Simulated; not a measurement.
**The HfSi2N4 monolayer under a gate**

Wanted: Fermi level and gate voltage of the HfSi2N4 monolayer as it is charged.

Method: plane-wave DFT, PBE-D3(BJ), built-in PAW.

## Step 1: Set-up

The cell holds 7 atoms: 4 N, 2 Si and 1 Hf. Its edges and angles: a = 2.920 Å, b = 2.920 Å, c = 45.964 Å, α = 90.0°, β = 90.0°, γ = 120.0°. Vacuum lies along c.

As a file:

```xyz
7
Lattice="2.9200 0.0000 0.0000 -1.4600 2.5288 0.0000 0.0000 0.0000 45.9642" Properties=species:S:1:pos:R:3
N     0.0000    0.0000   19.2500
Si    0.0000    1.6859   19.7194
N     0.0000    1.6859   21.4694
Hf    0.0000    0.0000   22.9821
N     0.0000    1.6859   24.4947
Si    0.0000    1.6859   26.2447
N     0.0000    0.0000   26.7142
```

## Step 2: Relaxing the slab

The starting cell is a guess, so the in-plane lattice and the atoms are relaxed first, with the slab cut off from its images along the normal.

Contents of input.yaml:

```yaml
crystal:
  lattice:
    - [2.92, 0.0, 0.0]
    - [-1.46, 2.5287941791, 0.0]
    - [0.0, 0.0, 45.9641524286]
  atoms:
    - { symbol: "N", position: [0.0, 0.0, 0.4188046332] }
    - { symbol: Si, position: [0.3333333333, 0.6666666667, 0.4290176418] }
    - { symbol: "N", position: [0.3333333333, 0.6666666667, 0.4670907903] }
    - { symbol: Hf, position: [0.0, 0.0, 0.5] }
    - { symbol: "N", position: [0.3333333333, 0.6666666667, 0.5329092097] }
    - { symbol: Si, position: [0.3333333333, 0.6666666667, 0.5709823582] }
    - { symbol: "N", position: [0.0, 0.0, 0.5811953668] }
  periodic: [true, true, false]
kpoints:
  mp_grid: { grid: [12, 12, 1] }
hamiltonian:
  xc: pbe
  dispersion: d3bj
scf:
  occupations: { method: fermi_dirac, width: 0.05 }
  convergence: { dr2_threshold: 1.0e-09 }
relax:
  f_tol: 0.004
  max_steps: 90
  cell: {}
output:
  write_potential: true
  write_density: true
  volumetric_format: npy
```

Run with:

```sh
$ dft run input.yaml --threads 4 --pin off --max-ram 16384MiB --backend cpu --events-out ev --progress --plain --runs-dir out
```

Numbers of over 12 decimals in the logs are rounded to 6 here.

The program printed:

```text
Warning: relax.cell: scf.convergence.dr2_threshold = 1e-9 eV is looser than the 2.2951074002e-10 eV advised for a relaxation that steers and ends on the stress (1e-10 eV for each atom of the cell: 7, times the square of relax.cell.stress_2d_tol = 0.05 N/m over 17.5 Å (the atoms' height at the walk's start and 5 Å past either face), 2.863e-2 GPa, over a crystal's default 0.05). What an SCF threshold leaves in a stress goes as its square root, and in the free energy as the threshold itself, and one threshold admits the most on a small cell: [figures from the program's tests cut] Set scf.convergence.dr2_threshold to 2.2951074002e-10 eV or tighter. [rest of the remark cut]
Engine: dft, aarch64-unknown-linux-gnu
Pseudopotentials: kind: paw
Pseudopotential: N, paw, valence charge 5, recommended cutoff 420 eV (normal), N.paw
Pseudopotential: Si, paw, valence charge 4, recommended cutoff 420 eV (normal), Si.paw
Pseudopotential: Hf, paw, valence charge 26, recommended cutoff 420 eV (normal), Hf.paw
Functional definition: PBE
  parameter kappa = 0.804
  parameter beta = 0.066725
  exchange = pbe_x(kappa = kappa, mu = beta*pi^2/3)
  correlation = pbe_c(beta = beta)
Crystal: 7 atoms, lattice volume = 339.403 Å³
Basis set: ecut = 420 eV, 6573 PW (Γ), exchange–correlation on 40×40×640 points (8 copies of the dense FFT grid, shifted against one another)
Bands: 34, of which v1, the nominal top of the filled ones, is band 27 counted from 1 (26 counted from 0)
Symmetry: 12 space group operations
Space group: P-6m2 (ITA 187), of the structure as read, at distance tolerance 7.0e-5 Å
k-points: 19 of 144 (time reversal used)
Non-local potential: N, projectors of the file, l = 0: 2, l = 1: 2, l = 2: 1
Non-local potential: Si, projectors of the file, l = 0: 2, l = 1: 2, l = 2: 2
Non-local potential: Hf, projectors of the file, l = 0: 3, l = 1: 2, l = 2: 2, l = 3: 3
PAW form: soft (Blöchl's): semilocal exchange-correlation on the pseudo side does not see the compensation charge
PAW one-centre angular grid: N, 110 points (default); XC on 64 Gauss nodes
PAW one-centre angular grid: Si, 110 points (default); XC on 64 Gauss nodes
PAW one-centre angular grid: Hf, 590 points (default); XC on 64 Gauss nodes
Initial density: superposition of atomic densities (neutral atoms: chi_scale 0, normalization atom), corrected by the library's trained network
Initial wavefunctions: pseudopotential atomic-orbital guess
Functional: x = pbe(κ = 0.804, μ = 0.219515), c = pbe(β = 0.066725)
SCF iter   1: F=—  HF=-18536.021564 eV  |F-HF|=—  |Δ(HF+E_count)|=         —  Δρ=5.53e-3  dr2=1.75e-1  ethr=1.77e-3  ⟨swp⟩=13.6  Hψ=5264  notcnv=0  defer=17
preconditioner: auto → LDOS  [insulator: Δε(μ)=0.238 eV  Ē_g=13.061 eV  σ=0.050 eV  W_gap=0.83  n_scr=28 (ndim 8)  ℏωp=13.7 eV  f_vac=0.763  D(μ)=0.17/eV (n_scr^D=4)  ε∞_Penn≈2.1  β→1.0]
SCF iter   2: F=—  HF=-18536.032780 eV  |F-HF|=—  |Δ(HF+E_count)|=   1.12e-2  Δρ=5.94e-3  dr2=2.65e-1  ethr=3.25e-4  ⟨swp⟩=5.0  Hψ=1746  notcnv=0  defer=30
SCF iter   3: F=—  HF=-18536.001308 eV  |F-HF|=—  |Δ(HF+E_count)|=   3.15e-2  Δρ=1.03e-3  dr2=7.51e-3  ethr=3.25e-4  ⟨swp⟩=3.9  Hψ=1170  notcnv=0  defer=31
SCF iter   4: F=—  HF=-18536.001979 eV  |F-HF|=—  |Δ(HF+E_count)|=   6.71e-4  Δρ=4.47e-4  dr2=7.64e-4  ethr=1.39e-5  ⟨swp⟩=3.5  Hψ=1634  notcnv=0  defer=30
SCF iter   5: F=—  HF=-18536.001808 eV  |F-HF|=—  |Δ(HF+E_count)|=   1.71e-4  Δρ=1.63e-4  dr2=8.02e-5  ethr=1.42e-6  ⟨swp⟩=3.3  Hψ=1494  notcnv=0  defer=30
SCF iter   6: F=—  HF=-18536.001711 eV  |F-HF|=—  |Δ(HF+E_count)|=   9.74e-5  Δρ=7.33e-5  dr2=3.08e-5  ethr=1.49e-7  ⟨swp⟩=3.7  Hψ=1592  notcnv=0  defer=30
SCF iter   7: F=—  HF=-18536.001700 eV  |F-HF|=—  |Δ(HF+E_count)|=   1.14e-5  Δρ=2.18e-5  dr2=1.71e-6  ethr=5.70e-8  ⟨swp⟩=3.3  Hψ=1405  notcnv=0  defer=30
SCF iter   8: F=—  HF=-18536.001757 eV  |F-HF|=—  |Δ(HF+E_count)|=   5.70e-5  Δρ=5.71e-6  dr2=6.87e-8  ethr=3.17e-9  ⟨swp⟩=3.9  Hψ=1615  notcnv=0  defer=30
SCF iter   9: F=—  HF=-18536.001757 eV  |F-HF|=—  |Δ(HF+E_count)|=   1.02e-7  Δρ=3.00e-6  dr2=1.66e-8  ethr=1.27e-10  ⟨swp⟩=3.7  Hψ=1643  notcnv=0  defer=30
SCF iter  10: F=—  HF=-18536.001757 eV  |F-HF|=—  |Δ(HF+E_count)|=   7.60e-8  Δρ=8.48e-7  dr2=1.08e-9  ethr=3.08e-11  ⟨swp⟩=3.0  Hψ=1349  notcnv=0  defer=30
SCF iter  11: F=-18536.001757 eV  HF=-18536.001757 eV  |F-HF|=1.42e-10  |Δ(HF+E_count)|=   1.48e-8  Δρ=2.20e-7  dr2=1.85e-10  ethr=1.85e-12  ⟨swp⟩=13.8  Hψ=6188  notcnv=0
SCF 1 converged in 11 iterations: F = -18536.001757 eV  dr2 = 1.85e-10
  greatest PAW one-centre occupation: 0.999 electrons in one spin orbital (limit 2), on the Hf atom at site 3 (counted from 0), in its partial waves of l = 0
relax step   1: F+E_penalty+E_count = -18536.00175680 eV  Δ(F+E_penalty+E_count) = +0.000e0 eV  max|allowed force component| = 3.976e0 eV/Å  Δτ_max = 0.0000 Å  P = +16.063 N/m  Ω = 339.403 Å³  fix = [c, alpha, beta]  reactions: c +0.000 N/m  (11 SCF iters, accepted)
Crystal: 7 atoms, lattice volume = 346.804 Å³
Basis set: ecut = 420 eV, 6657 PW (Γ), exchange–correlation on 40×40×640 points (8 copies of the dense FFT grid, shifted against one another)
Initial density: handed on by an earlier stage of this run
Initial wavefunctions: those handed on with the density
iter 1 solved again at ethr=2.42e-3 eV; its pass at ethr=3.10e-3 eV (dr2=1.30e0 eV) is discarded
SCF iter   1: F=—  HF=-18537.636514 eV  |F-HF|=—  |Δ(HF+E_count)|=         —  Δρ=1.69e-2  dr2=1.32e0  ethr=2.42e-3  ⟨swp⟩=2.4  Hψ=5210  notcnv=0  defer=1
preconditioner: auto → Resta (q_TF=auto, 2.001 Å⁻¹)  ε∞=2.0  [insulator: Δε(μ)=1.098 eV  Ē_g=13.458 eV  σ=0.050 eV  W_gap=1.00  n_scr=28 (ndim 8)  ℏωp=13.5 eV  f_vac=0.775  D(μ)=0.00/eV (n_scr^D=0)  ε∞_Penn≈2.0  vacuum switching on, ρ_ref=1.3e-2 e/Å³]
SCF iter   2: F=—  HF=-18537.384204 eV  |F-HF|=—  |Δ(HF+E_count)|=   2.52e-1  Δρ=7.06e-3  dr2=2.79e-1  ethr=2.42e-3  ⟨swp⟩=6.1  Hψ=2034  notcnv=0  defer=20
SCF iter   3: F=—  HF=-18537.341882 eV  |F-HF|=—  |Δ(HF+E_count)|=   4.23e-2  Δρ=4.54e-3  dr2=5.54e-2  ethr=5.17e-4  ⟨swp⟩=5.6  Hψ=1663  notcnv=0  defer=35
SCF iter   4: F=—  HF=-18537.338414 eV  |F-HF|=—  |Δ(HF+E_count)|=   3.47e-3  Δρ=2.20e-3  dr2=1.11e-2  ethr=1.03e-4  ⟨swp⟩=3.3  Hψ=1578  notcnv=0  defer=35
SCF iter   5: F=—  HF=-18537.337462 eV  |F-HF|=—  |Δ(HF+E_count)|=   9.52e-4  Δρ=6.38e-4  dr2=8.50e-4  ethr=2.05e-5  ⟨swp⟩=3.1  Hψ=1318  notcnv=0  defer=35
SCF iter   6: F=—  HF=-18537.337578 eV  |F-HF|=—  |Δ(HF+E_count)|=   1.17e-4  Δρ=1.90e-4  dr2=9.89e-5  ethr=1.57e-6  ⟨swp⟩=3.9  Hψ=1610  notcnv=0  defer=35
[...]
relax step   5: F+E_penalty+E_count = -18537.56260614 eV  Δ(F+E_penalty+E_count) = -1.990e-3 eV  max|allowed force component| = 3.250e-2 eV/Å  Δτ_max = 0.0051 Å  P = +0.031 N/m  Ω = 362.451 Å³  energy of the carried Pulay correction = -1.504e-2 eV  fix = [c, alpha, beta]  reactions: c +0.000 N/m  (8 SCF iters, accepted)
[...]
relax step   6: F+E_penalty+E_count = -18537.56263492 eV  Δ(F+E_penalty+E_count) = -2.878e-5 eV  max|allowed force component| = 8.261e-4 eV/Å  Δτ_max = 0.0012 Å  P = +0.002 N/m  Ω = 362.471 Å³  energy of the carried Pulay correction = -1.505e-2 eV  fix = [c, alpha, beta]  reactions: c +0.000 N/m  (6 SCF iters, accepted)
[...]
relax step   7: F+E_penalty+E_count = -18537.58632930 eV  Δ(F+E_penalty+E_count) = -2.369e-2 eV  max|allowed force component| = 9.888e-4 eV/Å  Δτ_max = 0.0000 Å  P = +0.573 N/m  Ω = 362.471 Å³  fix = [c, alpha, beta]  reactions: c +0.000 N/m  stress off target by 5.73e-1 N/m on what of the cell is left free  SCF on the basis re-selected at this cell (its energy is not comparable with the rows above)  (7 SCF iters)
[...]
relax step   8: F+E_penalty+E_count = -18537.58614694 eV  Δ(F+E_penalty+E_count) = +1.824e-4 eV  max|allowed force component| = 3.048e-3 eV/Å  Δτ_max = 0.0018 Å  P = +0.042 N/m  Ω = 363.139 Å³  energy of the carried Pulay correction = -4.574e-4 eV  fix = [c, alpha, beta]  reactions: c +0.000 N/m  (7 SCF iters, accepted)
iter 1 solved again at ethr=1.83e-7 eV; its pass at ethr=3.10e-3 eV (dr2=9.86e-5 eV) is discarded
SCF iter   1: F=—  HF=-18537.586380 eV  |F-HF|=—  |Δ(HF+E_count)|=         —  Δρ=6.11e-6  dr2=2.90e-8  ethr=1.83e-7  ⟨swp⟩=6.5  Hψ=8891  notcnv=0
eigensolver tolerance schedule: the retry pair's looser diagonalisation over-reported the residual by 3399.16 of it (diagonalisation noise at 0.25 of the residual, at the tolerance the schedule requests for it); recorded, not acted on — ethr = c·dr2/N_el stays at c = 1.0e-1
preconditioner: auto → Resta (q_TF=auto, 1.986 Å⁻¹)  ε∞=2.0  [insulator: Δε(μ)=1.580 eV  Ē_g=13.259 eV  σ=0.050 eV  W_gap=1.00  n_scr=28 (ndim 8)  ℏωp=13.2 eV  f_vac=0.775  D(μ)=0.00/eV (n_scr^D=0)  ε∞_Penn≈2.0  vacuum switching on, ρ_ref=1.3e-2 e/Å³]
SCF iter   2: F=—  HF=-18537.586559 eV  |F-HF|=—  |Δ(HF+E_count)|=   1.79e-4  Δρ=3.07e-6  dr2=1.32e-8  ethr=5.37e-11  ⟨swp⟩=6.5  Hψ=2844  notcnv=0
SCF iter   3: F=—  HF=-18537.586562 eV  |F-HF|=—  |Δ(HF+E_count)|=   3.13e-6  Δρ=1.76e-6  dr2=2.58e-9  ethr=2.44e-11  ⟨swp⟩=3.2  Hψ=1036  notcnv=0
iter 4 met the thresholds in force, and the SCF goes on: an eigenvalue changes by 1.86 meV, over its tolerance of 1.19 meV (output.eigenvalues, Limitations)
SCF iter   4: F=-18537.586565 eV  HF=-18537.586565 eV  |F-HF|=8.47e-7  |Δ(HF+E_count)|=   2.10e-6  Δρ=7.44e-7  dr2=7.25e-10  ethr=1.85e-12  ⟨swp⟩=22.9  Hψ=6977  notcnv=0
SCF iter   5: F=-18537.586565 eV  HF=-18537.586565 eV  |F-HF|=2.25e-8  |Δ(HF+E_count)|=   8.25e-7  Δρ=9.35e-8  dr2=2.45e-11  ethr=1.34e-12  ⟨swp⟩=13.2  Hψ=5692  notcnv=0
SCF 9 converged in 5 iterations: F = -18537.586565 eV  dr2 = 2.45e-11
relax step   9: F+E_penalty+E_count = -18537.58656536 eV  Δ(F+E_penalty+E_count) = -4.184e-4 eV  max|allowed force component| = 3.062e-3 eV/Å  Δτ_max = 0.0000 Å  P = +0.046 N/m  Ω = 363.139 Å³  fix = [c, alpha, beta]  reactions: c +0.000 N/m  stress off target by 4.62e-2 N/m on what of the cell is left free  SCF on the basis re-selected at this cell (its energy is not comparable with the rows above)  (5 SCF iters)
basis re-selected at this cell: Δ(F+E_penalty+E_count) = -4.184e-4 eV, ΔP = +0.004 N/m vs the last step (what re-selecting the basis moved, of the pressure what is left beyond the Pulay correction that the steps carried, after the strain that the cell walked since its last selection, with what the two solves' SCF thresholds leave and, on support functions, any second-order correction that the steps lacked; it is no m [...]
WARN: The output density's exchange-correlation potential varies sharply where the density is thin. Do not read a vacuum level from v_tot or v_xc, or from such a field of the output density. On a cell that repeats whose density bears no net charge and no dipole along the vacuum's axis use v_es (v_loc + v_h of the components); under efield.dipole_correction with no amplitude use v_es + v_field, which holds any externa [...]
SCF converged after 5 iterations
an eigenvalue changed by more than its tolerance at an iteration that met the thresholds in force, so the SCF went on 1 time: the last check found none over its tolerance
Free energy (F): -18537.586565 eV
Harris-Foulkes:  -18537.586565 eV  (|F-HF|=2.25e-8)
Internal energy: -18537.586565 eV  (E = F + TS)
E sigma→0 (E₀):  -18537.586565 eV
Entropy (-TS):   -0.000000 eV (-0.000 meV/atom)
Fermi energy:    -5.575570 eV
--- Per-component energies (eV) ---
  E_band       = -992.024026
  E_kinetic    = 1047.315664
  E_local      = -314396.303434  (includes V_loc(G=0)·N_el)
  E_nonlocal   = -1013.290534
  E_hartree    = 156353.537971
  E_xc         = -656.422462
  E_vxc        = -672.889984  (∫ρ·V_xc dr)
  E_paw        = -8465.194663  (= ΣΔE_a)
  E_vpaw       = 1336.068452  (= ΣTr[D̂ρ^β])
  E_aug_tail   = 0.000399  (compensation charges beyond the density's cutoff)
  E_ewald      = 148594.416046
  E_disp       = -1.645550  (pairwise vdW)
  E_smearing   = -0.000000  (= −TS)
  E_closure    = -0.000000  (closes the sum)
  Σ components = -18537.586565   (vs F -18537.586565, Δ=0.00e0)
--- Forces (eV/Å), atoms counted from 1 ---
  atom   1  N      0.00000000    -0.00000000    -0.00159611
  atom   2  Si     0.00000000     0.00000000    -0.00179016
  atom   3  N     -0.00000000    -0.00000000     0.00306199
  atom   4  Hf     0.00000000    -0.00000000     0.00000000
  atom   5  N     -0.00000000    -0.00000000    -0.00306199
  atom   6  Si     0.00000000     0.00000000     0.00179016
  atom   7  N      0.00000000    -0.00000000     0.00159611
  max |Σ_I F_I| component: 1.85e-16 eV/Å
--- 2D stress c σ (N/m, compression-positive) ---
        0.046169      -0.000000       0.000000
        0.000000       0.046169       0.000000
        0.000000       0.000000       0.000000
  P = ½ c Tr σ = 0.0462 N/m
--- Band table (eV; the first three rows and the last of 19) ---
  k-point 0: bands = [... 23 lower, -8.4226, -7.3003, -7.1374, -7.1374, -3.7681, -2.1526, -1.7944, -0.8233, ... 3 higher]
  k-point 1: bands = [... 23 lower, -8.3070, -7.3796, -7.2539, -7.0982, -3.6811, -2.0270, -1.8983, -0.7535, ... 3 higher]
  k-point 2: bands = [... 23 lower, -7.9968, -7.6437, -7.5517, -7.1296, -3.9883, -1.8951, -1.5127, -0.5409, ... 3 higher]
  k-point 18: bands = [... 23 lower, -9.0731, -8.9300, -7.1284, -6.3156, -4.0299, -0.8768, -0.6691, 0.3588, ... 3 higher]
  the weakly bound empty levels are not read free of the cell's end (no_gap_told)
--- Relaxed structure (7 steps of the walk, 7 accepted, 2 SCFs on fresh bases) ---
  F+E_penalty+E_count = -18537.58656536 eV   max|allowed force component| = 3.062e-3 eV/Å   (the final SCF, on the basis selected at the relaxed cell)
  cell:  # Å, volume = 363.1391 Å³
    - [3.020380, 0, 0.0]
    - [-1.510190, 2.615726, 0.0]
    - [0.0, 0.0, 45.9641524286]
  atoms:
    - { symbol: N, position: [1.0573552618554987e-17, -5.135725556199064e-17, 0.424494] }
    - { symbol: Si, position: [0.333333, 0.666667, 0.434941] }
    - { symbol: N, position: [0.333333, 0.666667, 0.472765] }
    - { symbol: Hf, position: [1.0573552618554987e-17, -5.135725556199064e-17, 0.500000] }
    - { symbol: N, position: [0.333333, 0.666667, 0.527235] }
    - { symbol: Si, position: [0.333333, 0.666667, 0.565059] }
    - { symbol: N, position: [1.0573552618554987e-17, -5.135725556199064e-17, 0.575506] }
```

It took 75 s on 4 threads of Arm Neoverse V1, shared host; peak memory 0.78 GiB; 4.8 min of CPU time.

Step by step:

```tsv
step	energy less that of the first step (eV)	largest force component (eV/Å)	volume (Å³)
1	0.0000	3.9761	339.40
2	-1.3357	0.8767	346.80
3	-1.5406	0.8484	360.60
4	-1.5589	0.2543	362.47
5	-1.5608	0.0325	362.45
6	-1.5609	0.0008	362.47
7*	-1.5846	0.0010	362.47
8	-1.5844	0.0030	363.14
9*	-1.5848	0.0031	363.14
```

Relaxation steps marked * repeat the geometry before them on a plane-wave basis chosen anew for their cell, so energy and pressure can jump there.

The run keeps the 12 symmetry operations that it works with, so distortions that break them were not tested.

```tsv
cell as run	before	after	change
a (Å)	2.920	3.020	+3.4 %
b (Å)	2.920	3.020	+3.4 %
```

The atoms that moved most (Å, along periodic axes as changes of fractional coordinates times the final cell, across vacuum about the mean position):

```tsv
atom	dx	dy	dz	length
Si6	0.000	0.000	-0.272	0.272
Si2	0.000	0.000	0.272	0.272
N7	0.000	0.000	-0.262	0.262
N1	0.000	0.000	0.262	0.262
N5	0.000	0.000	-0.261	0.261
N3	0.000	0.000	0.261	0.261
```

Final coordinates:

```xyz
7
Lattice="3.0204 0.0000 0.0000 -1.5102 2.6157 0.0000 0.0000 0.0000 45.9642" Properties=species:S:1:pos:R:3
N     0.0000    0.0000   19.5115
Si    0.0000    1.7438   19.9917
N     0.0000    1.7438   21.7302
Hf    0.0000    0.0000   22.9821
N     0.0000    1.7438   24.2339
Si    0.0000    1.7438   25.9725
N     0.0000    0.0000   26.4526
```

The lattice constant a goes from 2.920 to 3.020 Å.

(Continued in part 2 of 4.)

[Logs are printed without paths, hosts, clocks, repeated set-up lines and the standing remarks that a program may print on its own settings, such as how far it seeks lower states.]

[Hosts, paths, dates, database ids (printed as entryN), source tags and the programs' standing remarks are cut or masked in the printed files.]

[Maps of the electrostatic potential energy from the program leave out the sawtooth potential of an applied field or a dipole correction, so their vacuum need not be flat; planar profiles and work functions include it.]
